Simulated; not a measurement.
# SiSe2 (1T monolayer): band edges against the vacuum level, part 2 of 2

How far do hybrids and GW move each band edge of SiSe2 (1T monolayer) on an absolute scale?

Density functionals and G0W0, plane waves, PAW, Coulomb interaction cut off across the vacuum. Known limits of the many-body steps: not at the basis limit; coarse mesh for a sheet; no spin-orbit coupling.

So far. Step 4 (PBE0, 6×6×1 mesh): The gap stands +1.32 eV against PBE. Step 5 (G0W0@PBE, 116 bands, 6×6×1 mesh): The gap on the mesh goes from 0.49 eV to 1.30 eV, a correction of +0.81 eV. Between the two edge states, bare exchange in place of the xc potential would open the gap by 5.34 eV, and correlation takes back 4.53 eV.

### Step 6. G0W0@PBE, 295 bands, 6×6×1 mesh

Level of this step: G0W0 on PBE, plane waves, PAW; PAW set soft_1.

Another rung: the empty bands reach about as high as the screening cutoff, so the two stay in balance.

Input file input.yaml:

```yaml
crystal:
  lattice:
    - [3.5082383166, 0.0, 0.0]
    - [-1.7541191583, 3.0382235047, 0.0]
    - [0.0, 0.0, 28.9]
  atoms:
    - { symbol: Si, position: [0.0, 0.0, 0.5] }
    - { symbol: Se, position: [0.3333333333, 0.6666666667, 0.5496987747] }
    - { symbol: Se, position: [0.6666666667, 0.3333333333, 0.4503012253] }
  periodic: [true, true, false]
kpoints:
  mp_grid: { grid: [6, 6, 1] }
hamiltonian:
  xc: pbe
  pseudopotentials: { kind: paw, paw: { folder: soft_1 } }
scf:
  occupations: { method: fixed }
gw:
  n_empty_bands: 277
  ecut_chi: 54.0
  qp_bands: [v2, c2]
  qp_kpoints: band_edges
  screening: { model: contour_deformation }
```

The run is started by

```bash
$ dft run input.yaml --threads 4 --pin off --max-ram 17510MiB --backend cpu --events-out ev --progress --plain --runs-dir out
```

Numbers of over 12 decimals in the logs are rounded to 6 here.

What it wrote:

```text
[...]
Crystal: 3 atoms, lattice volume = 308.040 Å³
Basis set: ecut = 420 eV, 5971 PW (Γ)
Bands: 22, of which v1, the nominal top of the filled ones, is band 18 counted from 1 (17 counted from 0)
Symmetry: 12 space group operations
[...]
k-points: 7 of 36
[...]
1    20     -1.5428    -7.6153    -3.5521   -11.8424  0.7701    -0.8564    -0.8679  root
[...]
6    17     -6.8620   -16.9054     2.1491   -14.2834  0.7182    -7.3418    -7.3349  root
     6    18     -6.8620   -16.9054     2.1491   -14.2834  0.7182    -7.3418    -7.3349  root
     6    19     -3.6134    -9.7433    -3.1969   -13.6281  0.7442    -2.9094    -2.9255  root
     6    20     -0.1435    -7.4820    -4.0353   -12.1900  0.7451     0.5481     0.5292  root
[key lines of the parts left out:]
SCF converged after 8 iterations
Free energy (F): -11574.962369 eV
Fermi energy:    -5.658413 eV
```

Wall time 61 s (4 threads of Arm Neoverse V1, shared host); peak memory 1.6 GiB.

Numbers from this step:

- bands summed: 295
- plane waves in the screening matrix: 275
- G0W0 gap on the mesh: 1.411 eV
- k of the valence top: 0, 0.1667, 0
- k of the conduction bottom: 0, -0.5, 0
- starting gap on the mesh: 0.4902 eV
- least direct G0W0 gap on the computed points: 2.063 eV

Against the run with 6×6×1 mesh, 98 empty bands, screening to 27 eV, PAW set soft_1 files, the gap moves by +0.11 eV.

### Step 7. G0W0@PBE, 615 bands, 6×6×1 mesh

Edit input.yaml of step 6 so:

```diff
@@ -17,5 +17,6 @@
   occupations: { method: fixed }
+  convergence: { dr2_threshold: 1.0e-10 }
 gw:
-  n_empty_bands: 277
-  ecut_chi: 54.0
+  n_empty_bands: 597
+  ecut_chi: 90.0
   qp_bands: [v2, c2]
```

What it wrote:

```text
[...]
Crystal: 3 atoms, lattice volume = 308.040 Å³
Basis set: ecut = 420 eV, 5971 PW (Γ)
Bands: 22, of which v1, the nominal top of the filled ones, is band 18 counted from 1 (17 counted from 0)
Symmetry: 12 space group operations
[...]
k-points: 7 of 36
[...]
1    20     -1.5428    -7.6150    -3.7094   -11.8420  0.7674    -1.0198    -1.0251  root
[...]
6    17     -6.8620   -16.9054     1.9197   -14.2834  0.7148    -7.5793    -7.5642  root
     6    18     -6.8620   -16.9054     1.9197   -14.2834  0.7148    -7.5793    -7.5642  root
     6    19     -3.6133    -9.7433    -3.3818   -13.6281  0.7411    -3.1024    -3.1104  root
     6    20     -0.1435    -7.4819    -4.1991   -12.1899  0.7434     0.3747     0.3653  root
[key lines of the parts left out:]
SCF converged after 10 iterations
Free energy (F): -11574.962369 eV
Fermi energy:    -5.658350 eV
```

Wall time 4.6 min (4 threads); peak memory 3.7 GiB.

This step gave:

| Quantity | Value |
| --- | --- |
| bands summed | 615 |
| plane waves in the screening matrix | 615 |
| G0W0 gap on the mesh | 1.526 eV |
| k of the valence top | 0, 0.1667, 0 |
| k of the conduction bottom | 0, -0.5, 0 |
| starting gap on the mesh | 0.4903 eV |
| least direct G0W0 gap on the computed points | 2.153 eV |

Against the run with 6×6×1 mesh, 277 empty bands, screening to 54 eV, PAW set soft_1 files, the gap moves by +0.11 eV.

### Step 8. G0W0@PBE, 1115 bands, 6×6×1 mesh

Edit input.yaml of step 7 so:

```diff
@@ -17,6 +17,5 @@
   occupations: { method: fixed }
-  convergence: { dr2_threshold: 1.0e-10 }
 gw:
-  n_empty_bands: 597
-  ecut_chi: 90.0
+  n_empty_bands: 1097
+  ecut_chi: 135.0
   qp_bands: [v2, c2]
```

What it wrote:

```text
[...]
Crystal: 3 atoms, lattice volume = 308.040 Å³
Basis set: ecut = 420 eV, 5971 PW (Γ)
Bands: 22, of which v1, the nominal top of the filled ones, is band 18 counted from 1 (17 counted from 0)
Symmetry: 12 space group operations
[...]
k-points: 7 of 36
[...]
1    20     -1.5428    -7.6153    -3.8184   -11.8424  0.7667    -1.1307    -1.1341  root
[...]
6    17     -6.8620   -16.9054     1.7833   -14.2834  0.7143    -7.7282    -7.7007  root
     6    18     -6.8620   -16.9054     1.7833   -14.2834  0.7143    -7.7282    -7.7007  root
     6    19     -3.6134    -9.7433    -3.5022   -13.6281  0.7405    -3.2264    -3.2308  root
     6    20     -0.1435    -7.4820    -4.3014   -12.1900  0.7432     0.2688     0.2631  root
[key lines of the parts left out:]
SCF converged after 8 iterations
Free energy (F): -11574.962369 eV
Fermi energy:    -5.658413 eV
```

The job ended after 17 min (4 threads; peak memory 8.5 GiB).

Numbers from this step:

* bands summed: 1115
* plane waves in the screening matrix: 1105
* G0W0 gap on the mesh: 1.594 eV
* k of the valence top: 0, 0.1667, 0
* k of the conduction bottom: 0, -0.5, 0
* starting gap on the mesh: 0.4902 eV
* least direct G0W0 gap on the computed points: 2.205 eV

Against the run with 6×6×1 mesh, 597 empty bands, screening to 90 eV, PAW set soft_1 files, the gap moves by +0.07 eV.

### Step 9. Edges on one scale

Energies in eV below the vacuum level of the top face. Times are wall times on 4 threads of Arm Neoverse V1, shared host, good to a factor of about two.

| level | mesh | ionisation potential | electron affinity | difference | time |
| --- | --- | --- | --- | --- | --- |
| PBE | 6×6×1 | 5.65 | 5.17 | 0.48 | 2.6 s |
| HSE06 | 6×6×1 | 6.17 | 5.05 | 1.12 | 54 s |
| PBE0 | 6×6×1 | 6.51 | 4.71 | 1.79 | 52 s |
| G0W0@PBE, 116 bands | 6×6×1 | 5.63 | 4.33 | 1.30 | 17 s |
| G0W0@PBE, 295 bands | 6×6×1 | 5.98 | 4.57 | 1.41 | 61 s |
| G0W0@PBE, 615 bands | 6×6×1 | 6.26 | 4.73 | 1.53 | 4.6 min |
| G0W0@PBE, 1115 bands | 6×6×1 | 6.43 | 4.84 | 1.59 | 17 min |

### Step 10. What came out

```
PBE                                            : IP 5.65 eV, EA 5.17 eV
HSE06                                          : IP 6.17 eV, EA 5.05 eV
PBE0                                           : IP 6.51 eV, EA 4.71 eV
G0W0@PBE, 1115 bands (short of the band limit) : IP 6.43 eV, EA 4.84 eV
estimated G0W0 limit                           : IP 6.65 eV, EA 4.97 eV
known limits                                   : not at the basis limit; coarse mesh for a sheet; no spin-orbit coupling
```

From 116 to 1115 bands the ionisation potential grows by +0.80 eV while the gap changes by +0.29 eV. A line in one over the bands estimates limits of 6.65 eV and 4.97 eV; the pair below gives 6.52 eV for the first, so the estimate is still climbing and is likely low. Absolute G0W0 levels, the valence edge above all, usually converge more slowly with bands than the gap, and all values hold for this one mesh. The mesh in the plane is coarse for a sheet; gap and any exciton binding can still move on denser ones. The many-body steps are scalar-relativistic: spin-orbit coupling is not in them.

[Paths, hosts, dates, memory and timing lines, banners, echoed tables and standing remarks are left out of the program output.]

[Logs are printed without paths, hosts, clocks, repeated set-up lines and the standing remarks that a program may print on its own settings, such as how far it seeks lower states.]

[Runs of the session that timed out or met a known fault of the program may be left out.]

[Cells called generated may have been cut or substituted from an entry of the Crystallography Open Database or the Materials Project.]

[Hosts, paths, dates, database ids (printed as entryN), source tags and the programs' standing remarks are cut or masked in the printed files.]
